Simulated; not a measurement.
SbAs (honeycomb multilayer), computed twice by G0W0.

The cell holds 4 atoms: 2 As and 2 Sb. Its edges and angles: a = 3.832 Å, b = 3.832 Å, c = 37.000 Å, α = 90.0°, β = 90.0°, γ = 120.0°. Regions: layer 1 (AsSb-hc), 2 atoms (1 As and 1 Sb); layer 2 (AsSb-hc), 2 atoms (1 As and 1 Sb). Vacuum lies along c.

```xyz
4
Lattice="3.8319 0.0000 0.0000 -1.9160 3.3186 0.0000 0.0000 0.0000 37.0000" Properties=species:S:1:pos:R:3
As    0.0000    2.2124   16.5565
Sb    1.9160    1.1062   15.0400
As    1.9160    1.1062   21.9600
Sb    0.0000    2.2124   20.4437
```

The structure was relaxed with PBE-D3(BJ). The runs that relaxed it are not among those shown. Spin-orbit coupling is left out unless a run names it.

The first (start PBE, 6×6×1 mesh, 559 empty bands, screening to 65 eV, PAW set soft_1 files; 4 threads of Arm Neoverse N1, shared host) gave, on its mesh: starting gap 1.05 eV, G0W0 gap 1.62 eV, mean of 1 + 4πα/V (set by the cell height) 3.87, 17 min.

**Question.** The second changes empty bands from 559 to 230 and screening cutoff (eV) from 65.0 to 36. What does it give?

It gave: starting gap 1.05 eV, G0W0 gap 1.46 eV, mean of 1 + 4πα/V (set by the cell height) 3.99, 3.4 min. The G0W0 gap moves by −0.17 eV, +0.0001 eV from the start and −0.17 eV from the correction. Σc changes by +0.35 eV at the valence top and +0.18 eV at the conduction bottom, and Σx − Vxc between them by +0.0001 eV.

Limits: not at the basis limit; coarse mesh for a sheet; no spin-orbit coupling.

[Paths, hosts, dates, memory and timing lines, banners, echoed tables and standing remarks are left out of the program output.]

[Logs are printed without paths, hosts, clocks, repeated set-up lines and the standing remarks that a program may print on its own settings, such as how far it seeks lower states.]

[Runs of the session that timed out or met a known fault of the program may be left out.]

[Cells called generated may have been cut or substituted from an entry of the Crystallography Open Database or the Materials Project.]

[Hosts, paths, dates, database ids (printed as entryN), source tags and the programs' standing remarks are cut or masked in the printed files.]
